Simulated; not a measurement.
# Band gap of AsP (buckled honeycomb monolayer) from density functionals to GW, part 2 of 2

Aim: the gap of AsP (buckled honeycomb monolayer) at several levels of theory on one structure, with the time that each takes.

Density functionals, hybrids and G0W0, plane waves, PAW. Known limits of the many-body steps: finite bands, screening cutoff and k mesh; no spin-orbit coupling in G0W0; screening cutoff under 40 eV in some runs; crude mesh.

So far. Step 5 (PBE0 on the 6×6×1 mesh): Over mesh and listed points the gap is 3.095 eV, from k = Γ to k = (0.000, 0.333, 0.000). The least direct gap found is 3.679 eV, at k = (0.300, 0.000, 0.000). PBE0 against HSE06: 3.095 − 2.424 = +0.671 eV, with the same mesh, files and cutoff, and both edges at the same k points. Step 6 (G0W0@PBEsol, 6×6×1 mesh, 501 empty bands, screening to …): Over all 7 irreducible mesh points the G0W0 gap is 2.714 eV, from k = Γ to k = (0.000, 0.333, 0.000).

In doubt: masses and optical values from hybrid runs of this build are listed as unsure, which bears on the screening that GW takes from such a start.

## (7) G0W0@HSE06, 6×6×1 mesh, 232 empty bands, screening to 54 eV, PAW set soft_1 files

This step: G0W0 on HSE06, plane waves, PAW; PAW set soft_1.

input.yaml

```yaml
crystal:
  lattice:
    - [3.4011980971, 0.0, 0.0]
    - [-1.7005990485, 2.9455239554, 0.0]
    - [0.0, 0.0, 25.8]
  atoms:
    - { symbol: P, position: [0.3333333333, 0.6666666667, 0.4744223159] }
    - { symbol: As, position: [0.6666666667, 0.3333333333, 0.5255776841] }
  periodic: [true, true, false]
kpoints:
  mp_grid: { grid: [6, 6, 1] }
hamiltonian:
  xc: hse06
  pseudopotentials: { kind: paw, paw: { folder: soft_1 } }
scf:
  occupations: { method: fixed }
gw:
  n_empty_bands: 232
  ecut_chi: 54.0
  qp_bands: [v2, c2]
  qp_kpoints: band_edges
  screening: { model: contour_deformation }
```

On the command line:

```sh
$ dft run input.yaml --threads 4 --pin off --max-ram 17510MiB --backend cpu --events-out ev --progress --plain --runs-dir out
```

Numbers of over 12 decimals in the logs are rounded to 6 here.

Output:

```text
[...]
Crystal: 2 atoms, lattice volume = 258.472 Å³
Basis set: ecut = 420 eV, 5091 PW (Γ)
Bands: 14, of which v1, the nominal top of the filled ones, is band 10 counted from 1 (9 counted from 0)
Symmetry: 6 space group operations
[...]
k-points: 7 of 36 (time reversal used)
[...]
1    11     -2.7229    -8.7587    -3.3216   -12.7109  0.7762    -2.0850    -2.0923  root
     1    12     -0.5872    -9.2529    -3.9408   -13.8304  0.7351     0.0554     0.0495  root
[...]
6     9     -8.3445   -16.1409     1.8829   -14.0960  0.7439    -8.5071    -8.5065  root
     6    10     -8.3254   -16.0494     2.0339   -13.8745  0.7331    -8.4670    -8.4665  root
     6    11     -3.4754    -7.1519    -3.0498   -10.7116  0.7807    -2.9612    -2.9655  root
     6    12     -0.2620    -6.9099    -3.7107   -11.0434  0.7469     0.1593     0.1607  root
[key lines of the parts left out:]
Free energy (F): -5613.248715 eV
Fermi energy:    -6.134798 eV
```

Run time: 2.5 min. Hardware: 4 threads of Arm Neoverse V1, shared host; peak memory 1.6 GiB; 9.1 min of CPU time.

This step gave:

* bands summed: 242
* plane waves in the screening matrix: 211
* G0W0 gap over the corrected points: 3.030 eV
* k of the valence top: 0, 0, 0
* k of the conduction bottom: 0, 0.3333, 0
* starting gap on the mesh: 2.424 eV
* Z at the valence top: 0.7764
* Z at the conduction bottom: 0.7859
* least direct G0W0 gap over the corrected points: 3.879 eV

Over all 7 irreducible mesh points the G0W0 gap is 3.030 eV, from k = Γ to k = (0.000, 0.333, 0.000). The HSE06 gap of this run on the mesh is 2.424 eV. The two states that bound the G0W0 gap lie that far apart at the start, so the correction of the gap is 3.030 − 2.424 = +0.606 eV. G0W0@HSE06 against G0W0@PBEsol with 242 bands (a further run, in the table below): 3.030 − 2.560 = +0.470 eV, with the same mesh, files and cutoffs, and both edges at the same k points.

## (8) All levels together

Each gap is the least one over the points named; times are wall times on shared hosts, not benchmarks. A G0W0 time includes the run's own self-consistent start. Runs with listed points see these and the mesh alone, so an edge that moves elsewhere is missed. Rows marked * are further runs, not shown as steps, whose inputs differ from the G0W0 step on the same start in the columns given; solver thresholds can differ too.

```tsv
level	mesh	files, cutoff	bands summed, screening	points	gap (eV)	valence top	conduction bottom	least direct gap (eV)	time
PBEsol	6×6×1	soft_1 PAW, 420 eV	-	mesh and path	1.678	Γ	(0.000, 0.333, 0.000)	2.149	2.2 s
PBEsol+SOC	9×9×1	soft_1 PAW, 420 eV	-	mesh and path	1.588	Γ	(0.000, 0.333, 0.000)	2.101	16 s
HSE06	6×6×1	soft_1 PAW, 420 eV	-	mesh and listed points	2.424	Γ	(0.000, 0.333, 0.000)	2.987	44 s
PBE0	6×6×1	soft_1 PAW, 420 eV	-	mesh and listed points	3.095	Γ	(0.000, 0.333, 0.000)	3.679	44 s
G0W0@PBEsol*	6×6×1	soft_1 PAW, 420 eV	92, 27 eV	all 7 irreducible mesh points	2.419	Γ	(0.000, 0.333, 0.000)	3.310	12 s
G0W0@PBEsol*	6×6×1	soft_1 PAW, 420 eV	242, 54 eV	all 7 irreducible mesh points	2.560	Γ	(0.000, 0.333, 0.000)	3.371	46 s
G0W0@PBEsol	6×6×1	soft_1 PAW, 420 eV	511, 90 eV	all 7 irreducible mesh points	2.714	Γ	(0.000, 0.333, 0.000)	3.455	3.4 min
G0W0@PBEsol*	6×6×1	soft_1 PAW, 420 eV	930, 135 eV	all 7 irreducible mesh points	2.775	Γ	(0.000, 0.333, 0.000)	3.480	15 min
G0W0@PBEsol*	9×9×1	soft_1 PAW, 420 eV	242, 54 eV	11 of 12 irreducible mesh points	2.623	Γ	(0.000, 0.333, 0.000)	3.450	2.3 min
G0W0@PBEsol*	3×3×1	soft_1 PAW, 420 eV	242, 54 eV	all 3 irreducible mesh points	2.188	Γ	(0.000, 0.333, 0.000)	2.951	12 s
G0W0@HSE06	6×6×1	soft_1 PAW, 420 eV	242, 54 eV	all 7 irreducible mesh points	3.030	Γ	(0.000, 0.333, 0.000)	3.879	2.5 min
```

## (9) What came out

| Quantity | Value |
| --- | --- |
| PBEsol, over mesh and path | 1.678 eV |
| PBEsol+SOC, over mesh and path | 1.588 eV |
| HSE06, over mesh and listed points | 2.424 eV |
| PBE0, over mesh and listed points | 3.095 eV |
| G0W0@PBEsol (511 bands, 6×6×1), over all 7 irreducible mesh points | 2.714 eV |
| G0W0@HSE06, over all 7 irreducible mesh points | 3.030 eV |
| known limits | finite bands, screening cutoff and k mesh; no spin-orbit coupling in G0W0; screening cutoff under 40 eV in some runs; crude mesh |

**Reading.** The rows run from 1.588 eV (PBEsol+SOC) to 3.095 eV (PBE0). They differ in mesh, bands and screening cutoff of G0W0 and the points over which the gap was sought as well as in level, so only pairs that share these are like for like. HSE06 against PBEsol: 2.424 − 1.678 = +0.746 eV, with the same mesh, files and cutoff, and both edges at the same k points. PBE0 against HSE06: 3.095 − 2.424 = +0.671 eV, with the same mesh, files and cutoff, and both edges at the same k points. G0W0@HSE06 against G0W0@PBEsol with 242 bands: 3.030 − 2.560 = +0.470 eV, with the same mesh, files and cutoffs, and both edges at the same k points. G0W0@PBEsol (511 bands, 6×6×1) moves the gap of its own start on the mesh by 2.714 − 1.678 = +1.036 eV, between the same two levels. Both edges that PBEsol shows over mesh and path lie at k points where levels were corrected. Levels at other points were not corrected, so a lower G0W0 gap elsewhere in the zone is not ruled out. G0W0@HSE06 moves the gap of its own start on the mesh by 3.030 − 2.424 = +0.606 eV, between the same two levels. Both edges that HSE06 shows over mesh and listed points lie at k points where levels were corrected. Levels at other points were not corrected, so a lower G0W0 gap elsewhere in the zone is not ruled out. What spin-orbit coupling does to the G0W0 levels was not computed, so no sum with the G0W0 gap is formed. For G0W0@PBEsol: from 92 bands and 27 eV to 930 bands and 135 eV the gap moves by 2.775 − 2.419 = +0.356 eV (rung by rung 2.419, 2.560, 2.714, 2.775 eV); bands and screening cutoff rise together, so their parts are not told apart. A line in one over the bands through the two highest rungs gives 2.775 + (2.775 − 2.714) × 511 / (930 − 511) = 2.849 eV, and through the pair below 2.714 + (2.714 − 2.560) × 242 / (511 − 242) = 2.853 eV. The two agree within 0.03 eV and the same two states bound the gap in each rung, so 2.849 eV is taken as an estimate of the limit on this mesh. The other G0W0 rows are shown at one basis each (242 bands), so their distance from the limit is not known here. With the 9×9×1 mesh in place of the 6×6×1 mesh and all else as in the G0W0@PBEsol row with 242 bands, the gap differs by 2.623 − 2.560 = +0.063 eV, and that of the start by 1.681 − 1.678 = +0.003 eV. With the 3×3×1 mesh in place of the 6×6×1 mesh and all else as in the G0W0@PBEsol row with 242 bands, the gap differs by 2.188 − 2.560 = −0.372 eV, and that of the start by 1.635 − 1.678 = −0.043 eV. The G0W0 runs are scalar-relativistic. G0W0 is shown with one set of atomic data (soft_1 PAW), so the error from the files is not known here. A screening cutoff under 40 eV is crude: G0W0@PBEsol with 92 bands at 27 eV. The 3×3×1 mesh is crude for this cell: the images of its supercell lie only 10 Å apart.

[Paths, hosts, dates, memory and timing lines, banners, echoed tables and standing remarks are left out of the program output.]

[Logs are printed without paths, hosts, clocks, repeated set-up lines and the standing remarks that a program may print on its own settings, such as how far it seeks lower states.]

[Runs of the session that timed out or met a known fault of the program may be left out.]

[Cells called generated may have been cut or substituted from an entry of the Crystallography Open Database or the Materials Project.]

[Hosts, paths, dates, database ids (printed as entryN), source tags and the programs' standing remarks are cut or masked in the printed files.]
